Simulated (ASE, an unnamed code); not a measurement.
# Antifluorite-type Na2S, size series (528 atoms): support functions against a reference

Aim: test how closely localised support functions follow the reference on antifluorite-type Na2S, size series (528 atoms), and at what cost. A setting counts as converged where the r.m.s. difference of forces stays under 1 % of the r.m.s. force.

Calculated with the unnamed code; Kohn-Sham DFT, PBE, PAW (set soft_2), plane waves.

Report form: the programs' logs are mostly left out.

### 1. Starting point

The cell holds 528 atoms: 176 S and 352 Na. Cell: a = 13.080 Å, b = 13.080 Å, c = 71.940 Å, α = 90.0°, β = 90.0°, γ = 90.0°. It derives from Na2S (fluorite-type), repeated 2×2×11. Antifluorite-type Na2S (a = 6.54 Å), 2 x 2 x 11 conventional cells; every coordinate displaced by a Gaussian of 0.03 Å.

Limits known from the start: Only the Γ point is sampled, in a cell whose shortest periodic width is 13 Å.

### 2. Plane-wave single point

This run is the reference for what follows, at a cutoff of 420 eV.

input.yaml

```yaml
crystal:
  lattice:
    - [13.08, 0.0, 0.0]
    - [0.0, 13.08, 0.0]
    - [0.0, 0.0, 71.94]
  atoms:
    - { symbol: S, position: [0.00351, 0.00317, 0.99961] }
    - { symbol: Na, position: [0.12425, 0.12701, 0.02256] }
    - { symbol: Na, position: [0.37367, 0.3742, 0.06792] }
    - { symbol: S, position: [0.00116, 0.25339, 0.04547] }
    - { symbol: Na, position: [0.12636, 0.37021, 0.06847] }
    - { symbol: Na, position: [0.3769, 0.12525, 0.02279] }
    - { symbol: S, position: [0.25504, 0.99919, 0.04566] }
    - { symbol: Na, position: [0.3777, 0.12219, 0.06793] }
    - { symbol: Na, position: [0.12238, 0.37448, 0.02257] }
    - { symbol: S, position: [0.25219, 0.254, 7.0e-05] }
    - { symbol: Na, position: [0.37557, 0.37577, 0.02313] }
    - { symbol: Na, position: [0.12228, 0.12811, 0.06851] }
    - { symbol: S, position: [0.99884, 0.00173, 0.09033] }
    - { symbol: Na, position: [0.12418, 0.12691, 0.11342] }
    - { symbol: Na, position: [0.37613, 0.3764, 0.15865] }
    - { symbol: S, position: [0.99932, 0.25362, 0.13585] }
    - { symbol: Na, position: [0.12475, 0.37659, 0.15887] }
    - { symbol: Na, position: [0.37628, 0.12955, 0.11375] }
    - { symbol: S, position: [0.25024, 0.99854, 0.13629] }
    - { symbol: Na, position: [0.37606, 0.12019, 0.15897] }
    - { symbol: Na, position: [0.12438, 0.37326, 0.11262] }
    - { symbol: S, position: [0.25272, 0.25262, 0.09076] }
    - { symbol: Na, position: [0.37557, 0.37558, 0.11397] }
    - { symbol: Na, position: [0.12508, 0.12589, 0.15913] }
    - { symbol: S, position: [0.99813, 0.99801, 0.18186] }
    - { symbol: Na, position: [0.12137, 0.12591, 0.20482] }
    - { symbol: Na, position: [0.3756, 0.37467, 0.24972] }
    - { symbol: S, position: [0.99645, 0.25293, 0.2276] }
    - { symbol: Na, position: [0.1221, 0.3698, 0.25035] }
    - { symbol: Na, position: [0.37591, 0.12786, 0.20438] }
    - { symbol: S, position: [0.25034, 0.99893, 0.22682] }
    - { symbol: Na, position: [0.3725, 0.12375, 0.25033] }
    [... 490 atom lines left out ...]
    - { symbol: S, position: [0.7468, 0.50275, 0.95557] }
    - { symbol: Na, position: [0.8763, 0.61745, 0.97711] }
    - { symbol: Na, position: [0.6273, 0.87499, 0.93149] }
    - { symbol: S, position: [0.75025, 0.75331, 0.90838] }
    - { symbol: Na, position: [0.87637, 0.87306, 0.93194] }
    - { symbol: Na, position: [0.62272, 0.62049, 0.97766] }
kpoints:
  mp_grid: { grid: [1, 1, 1] }
hamiltonian:
  xc: pbe
scf:
  occupations: { method: fixed }
output:
  forces: true
  stress: true
  populations: true
  dos:
    method: { smearing: { sigma: 0.1 } }
    de: 0.1
    projected: { site_lists: { Na: [Na], S: [S] } }
  eigenvalues: true
  write_density: true
  write_potential: true
  volumetric_format: npy
  elf: true
```

On the command line:

```sh
$ dft run input.yaml --threads 32 --pin off --max-ram 143360MiB --backend cuda --events-out ev --progress --plain --runs-dir out
```

Run time: 15 s. Hardware: 1 × NVIDIA GB200 with 32 threads of Arm Neoverse V2, shared host; peak memory 6.2 GiB.

That memory is the host's; the program planned up to 59.1 GiB on the GPU. Forces of this run were stored rounded, and per-atom blocks of the log weren't kept.

The run gave:

```
free energy                                      : -682550.4475 eV
free energy per atom                             : -1292.7092 eV/atom
SCF cycles                                       : 8
pressure                                         : 0.4333 GPa
r.m.s. force component                           : 0.1067 eV/Å
longest force                                    : 0.4936 eV/Å
Fermi energy                                     : 2.134 eV
gap (highest filled to lowest empty level) : 2.352 eV
spilling of the projection                       : 0.003698
```

The r.m.s. force component of 0.11 eV/Å sets the scale for the differences below.

### 3. Support functions low

The cell is solved in localised support functions. The level low gives here a grid of 60×60×324 points and a radius of 4.27 Å.

This step: Kohn-Sham DFT, PBE, PAW (set soft_2), localised support functions (low) (unnamed code).

input.yaml, the sections that differ from step 2:

```yaml
scf:
  occupations: { method: fixed }
  eigensolver: { kind: { support_functions: { accuracy: low } } }
  max_iter: 150
output:
  forces: true
  eigenvalues: true
# crystal, kpoints, hamiltonian: as in step 2
```

It took 7.8 s on 1 × NVIDIA GB200 with 32 threads; peak memory 2.8 GiB; 22 s of CPU time.

That memory is the host's; the program planned up to 13.5 GiB on the GPU.

The program notes that the band table was not solved further than the SCF left it and it switched symmetry off.

Keys that differ from the reference: support_functions.accuracy = "low" and scf.max_iter = 150.

Forces differ from the reference by 0.38 meV/Å r.m.s., 0.36 % of their size, within a tolerance of 1 %; the energy by -0.73 meV/atom.

### 4. Support functions medium

The level medium is asked for. Here it resolves to the same grid and radius as in the run with support functions low, so the basis is not new.

This step: Kohn-Sham DFT, PBE, PAW (set soft_2), localised support functions (medium) (unnamed code).

input.yaml, the sections that differ from step 3:

```yaml
scf:
  occupations: { method: fixed }
  eigensolver: { kind: { support_functions: { accuracy: medium } } }
  max_iter: 150
# crystal, kpoints, hamiltonian, output: as in step 3
```

It took 7.8 s on 1 × NVIDIA GB200 with 32 threads; peak memory 2.6 GiB; 22 s of CPU time.

That memory is the host's; the program planned up to 13.5 GiB on the GPU.

Keys that differ from the reference: support_functions.accuracy = "medium" and scf.max_iter = 150.

Forces differ from the reference by 0.38 meV/Å r.m.s., 0.36 % of their size, within a tolerance of 1 %; the energy by -0.73 meV/atom.

### 5. Support functions high

The cell is solved in localised support functions. The level high gives here a grid of 72×72×360 points and a radius of 5.11 Å.

This step: Kohn-Sham DFT, PBE, PAW (set soft_2), localised support functions (high) (unnamed code).

input.yaml, the sections that differ from step 4:

```yaml
scf:
  occupations: { method: fixed }
  eigensolver: { kind: { support_functions: { accuracy: high } } }
  max_iter: 150
# crystal, kpoints, hamiltonian, output: as in step 4
```

The job ended after 16 s (1 × NVIDIA GB200 with 32 threads; peak memory 3.2 GiB; 35 s of CPU time).

That memory is the host's; the program planned up to 26.8 GiB on the GPU.

Keys that differ from the reference: support_functions.accuracy = "high" and scf.max_iter = 150.

Forces differ from the reference by 0.063 meV/Å r.m.s., 0.059 % of their size, well within a tolerance of 1 %; the energy by -0.58 meV/atom.

### 6. Support functions medium, density matrix cut at 6 Å

Cutting the density matrix at a range is meant to remove the step that grows fastest with size; it needs a cell with a gap.

This step: Kohn-Sham DFT, PBE, PAW (set soft_2), localised support functions (medium), truncated density matrix (unnamed code).

input.yaml, the sections that differ from step 5:

```yaml
scf:
  occupations: { method: fixed }
  eigensolver:
    kind:
      support_functions:
        accuracy: medium
        density_matrix: { truncated: { cutoff_radius: 6.0 } }
  max_iter: 150
output:
  forces: true
# crystal, kpoints, hamiltonian: as in step 5
```

Run time: 0.03 s. Hardware: 32 threads; peak memory 0.09 GiB.

The program refused the input before any cycle.

The program's message: “Error: invalid value for `scf.eigensolver.kind.support_functions.density_matrix.truncated.cutoff_radius`: must be finite and in [8, 100]; got 6 Å”

### 7. Support functions medium, density matrix cut at 8 Å

Edit input.yaml of step 6 so:

```diff
@@ -17,3 +17,3 @@
         accuracy: medium
-        density_matrix: { truncated: { cutoff_radius: 6.0 } }
+        density_matrix: { truncated: { cutoff_radius: 8.0 } }
   max_iter: 150
```

Wall time 1.8 s (1 × NVIDIA GB200 with 32 threads); peak memory 2.2 GiB.

That memory is the host's; the program planned up to 13.9 GiB on the GPU.

The run ended with an error.

The program's message: “Error: SCF: the resolvent from which the truncated density matrix is computed was not found; set scf.eigensolver.kind.support_functions.density_matrix: full, or a larger density_matrix.truncated.cutof …”

### 8. Support functions medium, density matrix cut at 10 Å

Edit input.yaml of step 7 so:

```diff
@@ -17,3 +17,3 @@
         accuracy: medium
-        density_matrix: { truncated: { cutoff_radius: 8.0 } }
+        density_matrix: { truncated: { cutoff_radius: 10.0 } }
   max_iter: 150
```

It took 2.8 s on 1 × NVIDIA GB200 with 32 threads; peak memory 2.2 GiB.

That memory is the host's; the program planned up to 14 GiB on the GPU.

The run ended with an error.

The program's message: “Error: SCF: the resolvent from which the truncated density matrix is computed was not found; set scf.eigensolver.kind.support_functions.density_matrix: full, or a larger density_matrix.truncated.cutof …”

### 9. Support functions medium, density matrix cut at 12 Å

Edit input.yaml of step 8 so:

```diff
@@ -17,3 +17,3 @@
         accuracy: medium
-        density_matrix: { truncated: { cutoff_radius: 10.0 } }
+        density_matrix: { truncated: { cutoff_radius: 12.0 } }
   max_iter: 150
```

Wall time 7.7 s (1 × NVIDIA GB200 with 32 threads); peak memory 2.5 GiB; 23 s of CPU time.

That memory is the host's; the program planned up to 14.1 GiB on the GPU.

The program notes that the search for missed states was only partial.

Keys that differ from the reference: support_functions.accuracy = "medium", support_functions.density_matrix.truncated.cutoff_radius = 12.0 and scf.max_iter = 150.

Forces differ from the reference by 0.38 meV/Å r.m.s., 0.35 % of their size, within a tolerance of 1 %; the energy by -0.73 meV/atom.

### 10. Support functions medium, density matrix cut at 15 Å

Edit input.yaml of step 9 so:

```diff
@@ -17,3 +17,3 @@
         accuracy: medium
-        density_matrix: { truncated: { cutoff_radius: 12.0 } }
+        density_matrix: { truncated: { cutoff_radius: 15.0 } }
   max_iter: 150
```

Elapsed: 7.7 s, on 1 × NVIDIA GB200 with 32 threads; peak memory 2.5 GiB; 23 s of CPU time.

That memory is the host's; the program planned up to 14.1 GiB on the GPU.

Keys that differ from the reference: support_functions.accuracy = "medium", support_functions.density_matrix.truncated.cutoff_radius = 15.0 and scf.max_iter = 150.

Forces differ from the reference by 0.38 meV/Å r.m.s., 0.35 % of their size, within a tolerance of 1 %; the energy by -0.73 meV/atom.

### 11. Support functions medium, density matrix cut at 20 Å

Edit input.yaml of step 10 so:

```diff
@@ -17,3 +17,3 @@
         accuracy: medium
-        density_matrix: { truncated: { cutoff_radius: 15.0 } }
+        density_matrix: { truncated: { cutoff_radius: 20.0 } }
   max_iter: 150
```

Elapsed: 7.8 s, on 1 × NVIDIA GB200 with 32 threads; peak memory 2.5 GiB.

That memory is the host's; the program planned up to 14.2 GiB on the GPU.

Keys that differ from the reference: support_functions.accuracy = "medium", support_functions.density_matrix.truncated.cutoff_radius = 20.0 and scf.max_iter = 150.

Forces differ from the reference by 0.38 meV/Å r.m.s., 0.35 % of their size, within a tolerance of 1 %; the energy by -0.73 meV/atom.

Runs without a result: support functions medium, density matrix cut at 6 Å (refused); support functions medium, density matrix cut at 8 Å (error); support functions medium, density matrix cut at 10 Å (error).

### 12. All settings compared

Differences are against the plane-wave reference (Kohn-Sham DFT, PBE, PAW (set soft_2), plane waves), whose r.m.s. force component is 0.107 eV/Å. Energies are set beside the reference only for runs with its functional, potentials and electron count. Times are for 1 × NVIDIA GB200 with 32 threads of Arm Neoverse V2, shared host. The reference's time includes the DOS, ELF, the stress and grids, which some other runs skip.

| run | Δ force, r.m.s. (meV/Å) | share of r.m.s. force (%) | Δ energy (meV/atom) | Δ gap (eV) | cycles | time | host memory (GiB) | planned on the GPU (GiB) |
| --- | --- | --- | --- | --- | --- | --- | --- | --- |
| reference | - | - | - | - | 8 | 15 s | 6.2 | 59 |
| support functions low | 0.38 | 0.356 | -0.733 | 3.0e-4 | 10 | 7.8 s | 2.8 | 14 |
| support functions medium | 0.38 | 0.356 | -0.733 | 3.0e-4 | 10 | 7.8 s | 2.6 | 14 |
| support functions high | 0.063 | 0.059 | -0.582 | 2.0e-4 | 14 | 16 s | 3.2 | 27 |
| support functions medium, density matrix cut at 12 Å | 0.378 | 0.354 | -0.729 | - | 12 | 7.7 s | 2.5 | 14 |
| support functions medium, density matrix cut at 15 Å | 0.378 | 0.354 | -0.729 | - | 12 | 7.7 s | 2.5 | 14 |
| support functions medium, density matrix cut at 20 Å | 0.378 | 0.354 | -0.728 | - | 12 | 7.8 s | 2.5 | 14 |

### 13. The reference in detail

With the settings judged, the reference run is read for its physics.

Length of the force by element:

| element | coordination | atoms | mean length of the force (eV/Å) | spread | least | most |
| --- | --- | --- | --- | --- | --- | --- |
| Na | all | 352 | 0.137 | 0.0591 | 0.0215 | 0.364 |
| S | all | 176 | 0.221 | 0.0947 | 0.0461 | 0.494 |

Löwdin charges by element (they lack the spilled electrons, 0.030 e an atom on average):

| element | coordination | atoms | mean charge (e) | spread | least | most |
| --- | --- | --- | --- | --- | --- | --- |
| Na | all | 352 | 0.635 | 8.0e-4 | 0.633 | 0.637 |
| S | all | 176 | -1.18 | 0.0022 | -1.19 | -1.18 |

(Part 1 of 2 ends here.)

[Logs are printed without paths, hosts, clocks, repeated set-up lines and the standing remarks that a program may print on its own settings, such as how far it seeks lower states.]

[Hosts, paths, dates, database ids (printed as entryN), source tags and the programs' standing remarks are cut or masked in the printed files.]
